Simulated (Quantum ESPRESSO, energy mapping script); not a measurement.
## From total energies to J, by hand: MnH2O2 monolayer

A handful of total energies of MnH2O2 monolayer fix a spin model. One order is withheld as a test.

Method: PBE with U = 4.6 eV on Mn d, ortho-atomic projectors, strain in the xy plane +0 %; plane waves, U on orthogonalised atomic orbitals unless named otherwise, collinear spin, no spin–orbit coupling, in Quantum ESPRESSO 7.5.

### Step 1. Starting point

The cell holds 5 atoms: 1 Mn, 2 O and 2 H. Cell: a = 3.250 Å, b = 3.250 Å, c = 18.996 Å, α = 90.0°, β = 90.0°, γ = 120.0°. It derives from MnH2O2. one layer cut from the bulk crystal, unrelaxed, 15 A of vacuum. Vacuum lies along c.

The potential files are GBRV's for PBE; pw.x takes the functional from them.

### Step 2. Two of the runs

The parallel order and one order with opposed moments, in one cell and on one mesh:

pw.in

```
&control
  calculation = 'scf'
  prefix = 'pw'
  outdir = './tmp/'
  pseudo_dir = './pseudo/'
  verbosity = 'low'
/
&system
  ibrav = 0
  nat = 15
  ntyp = 3
  ecutwfc = 45
  ecutrho = 360
  nbnd = 67
  occupations = 'smearing'
  smearing = 'fd'
  degauss = 0.00367493
  nspin = 2
  starting_magnetization(1) = 0.3000
/
&electrons
  conv_thr = 3.7e-08
  electron_maxstep = 120
  mixing_beta = 0.3
  mixing_mode = 'plain'
/
ATOMIC_SPECIES
  Mn 54.9380 Mn.upf
  O 15.9990 O.upf
  H 1.0080 H.upf
CELL_PARAMETERS angstrom
  3.25000025 0.00000000 0.00000000
  -4.87500038 8.44374834 0.00000000
  0.00000000 0.00000000 18.99616000
ATOMIC_POSITIONS crystal
  Mn 0.00000000 0.00000000 0.50000000
  Mn 0.00000000 0.33333333 0.50000000
  Mn 0.00000000 0.66666667 0.50000000
  O 0.66666667 0.11111111 0.55329900
  O 0.66666667 0.44444444 0.55329900
  O 0.66666667 0.77777778 0.55329900
  O 0.33333333 0.22222222 0.44670100
  O 0.33333333 0.55555556 0.44670100
  O 0.33333333 0.88888889 0.44670100
  H 0.33333333 0.22222222 0.39481700
  H 0.33333333 0.55555556 0.39481700
  H 0.33333333 0.88888889 0.39481700
  H 0.66666667 0.11111111 0.60518300
  H 0.66666667 0.44444444 0.60518300
  H 0.66666667 0.77777778 0.60518300
K_POINTS automatic
  9 3 1 0 0 0
HUBBARD {ortho-atomic}
U Mn-3d 4.6
```

On the command line:

```console
$ OMP_NUM_THREADS=1 mpirun -n 4 pw.x -nk 4 -in pw.in > pw.out
```

The log of the run:

```text
Program PWSCF v.7.5 starts
[...]
unit-cell volume          =    3517.8806 (a.u.)^3
     number of atoms/cell      =           15
[...]
number of electrons       =        87.00
     number of Kohn-Sham states=           67
     kinetic-energy cutoff     =      45.0000  Ry
     charge density cutoff     =     360.0000  Ry
     scf convergence threshold =      3.7E-08
[...]
xc contribution           =    -128.97829180 Ry
     ewald contribution        =    1516.01591540 Ry
     Hubbard energy            =       0.12477399 Ry
     total magnetization       =    15.00 Bohr mag/cell
     absolute magnetization    =    15.00 Bohr mag/cell
     convergence has been achieved in  11 iterations
=------------------------------------------------------------------------------=
   JOB DONE.
=------------------------------------------------------------------------------=
[key lines of the parts left out:]
!    total energy              =    -834.55869565 Ry
the Fermi energy is     0.3937 ev
```

The job ended after 3.6 min (4 MPI ranks of Arm Neoverse V1, shared host; peak memory 3 GiB; 14 min of CPU time).

Edit pw.in of step 2 so:

```diff
@@ -10,6 +10,6 @@
   nat = 15
-  ntyp = 3
+  ntyp = 4
   ecutwfc = 45
   ecutrho = 360
-  nbnd = 67
+  nbnd = 62
   occupations = 'smearing'
@@ -19,2 +19,3 @@
   starting_magnetization(1) = 0.3000
+  starting_magnetization(2) = -0.3000
 /
@@ -27,3 +28,4 @@
 ATOMIC_SPECIES
-  Mn 54.9380 Mn.upf
+  Mn1 54.9380 Mn.upf
+  Mn2 54.9380 Mn.upf
   O 15.9990 O.upf
@@ -35,5 +37,5 @@
 ATOMIC_POSITIONS crystal
-  Mn 0.00000000 0.00000000 0.50000000
-  Mn 0.00000000 0.33333333 0.50000000
-  Mn 0.00000000 0.66666667 0.50000000
+  Mn1 0.00000000 0.00000000 0.50000000
+  Mn1 0.00000000 0.33333333 0.50000000
+  Mn2 0.00000000 0.66666667 0.50000000
   O 0.66666667 0.11111111 0.55329900
@@ -53,2 +55,3 @@
 HUBBARD {ortho-atomic}
-U Mn-3d 4.6
+U Mn1-3d 4.6
+U Mn2-3d 4.6
```

The log of the run:

```text
[banner, memory and clock lines left out]
Program PWSCF v.7.5 starts
[...]
unit-cell volume          =    3517.8806 (a.u.)^3
     number of atoms/cell      =           15
[...]
number of electrons       =        87.00
     number of Kohn-Sham states=           62
     kinetic-energy cutoff     =      45.0000  Ry
     charge density cutoff     =     360.0000  Ry
[...]
The total energy is F=E-TS. E is the sum of the following terms:
     one-electron contribution =   -4470.37074026 Ry
     hartree contribution      =    2248.64008607 Ry
     xc contribution           =    -128.97168289 Ry
     ewald contribution        =    1516.01591540 Ry
     Hubbard energy            =       0.12637527 Ry
     total magnetization       =     5.00 Bohr mag/cell
     absolute magnetization    =    14.70 Bohr mag/cell
     convergence has been achieved in  12 iterations
[key lines of the parts left out:]
!    total energy              =    -834.56004667 Ry
the Fermi energy is     0.3675 ev
```

Wall time 4.5 min (4 MPI ranks); peak memory 3 GiB.

At zero occupation width the energies are -11354.74950 and -11354.76789 eV for 3 Mn atoms, so ΔE = 1000 × (-11354.76789 − (-11354.74950)) / 3 = -6.13 meV a magnetic atom.

### Step 3. The orders used, and who is opposed

Each order is measured in this way from the parallel run of its own cell. n counts, for a mean magnetic atom, the neighbours of each shell whose moment is opposed.

| order | ΔE (meV) | n at 3.25 Å (of 6) | n at 5.63 Å (of 6) |
| --- | --- | --- | --- |
| compensated +− in cell A | ? | 4 | 4 |
| uncompensated ++− in cell B | -6.13 | 2.67 | 4 |
| uncompensated ++− in cell C | -9.00 | 4 | 0 |

Wanted: the couplings, and ΔE of the order “compensated +− in cell A”.

### Step 4. The equations

With E = −Σ J e·e over ordered pairs of unit vectors, an atom's energy is −Σ J (z − 2n), since each opposed neighbour turns +1 into −1. Against the parallel order, ΔE = 2 Σ n J:

- 5.34 J₁ + 8 J₂ = -6.13
- 8 J₁ = -9.00

Cramer's rule: the determinant of the left side is D = -64.00; with the column of each J replaced by the energies it is D₁ = 72 and D₂ = 0.9800. So J₁ = -1.12 meV and J₂ = -0.0153 meV.

### Step 5. The order left out

ΔE = 8 × (-1.12) + 8 × (-0.0153) = -9.12 meV.

### Step 6. Results

```json
{
  "J₁, Mn–Mn at 3.25 Å": "-1.12 meV",
  "J₂, Mn–Mn at 5.63 Å": "-0.0153 meV",
  "ΔE predicted for the withheld order": "-9.12 meV",
  "ΔE of the withheld run": "-7.73 meV"
}
```

In words: The hand solution predicts -9.12 meV and the withheld run gave -7.73 meV, a miss of 1.39 meV on a scale of 9.00 meV. Farther shells, terms beyond the Heisenberg form or the mesh can cause that. A least-squares fit to all 3 orders gives -1.10 and 0.0481 meV. This set was picked because its moments stay put and its equations are well conditioned; many sets are less well behaved. Shells left out of the hand model add to these values wherever the orders used reverse them, so each J is partly a sum. The orders cannot split some shells at all: the value at 3.25 Å holds J(3.25) + 2 J(8.60). A fit with one more shell, at 6.50 Å, gives -0.95, -0.016 and -0.18 meV and 25.3 K in mean field.

[Logs and program files are shortened in this print: banners, set-up blocks, solver, clock and traceback lines can be left out without a mark of their own.]

[Logs are printed without paths, hosts, clocks, repeated set-up lines and the standing remarks that a program may print on its own settings, such as how far it seeks lower states.]

[Hosts, paths, dates, database ids (printed as entryN), source tags and the programs' standing remarks are cut or masked in the printed files.]

[Where a cell is said to come from a database of computed structures, the database is the Materials Project.]
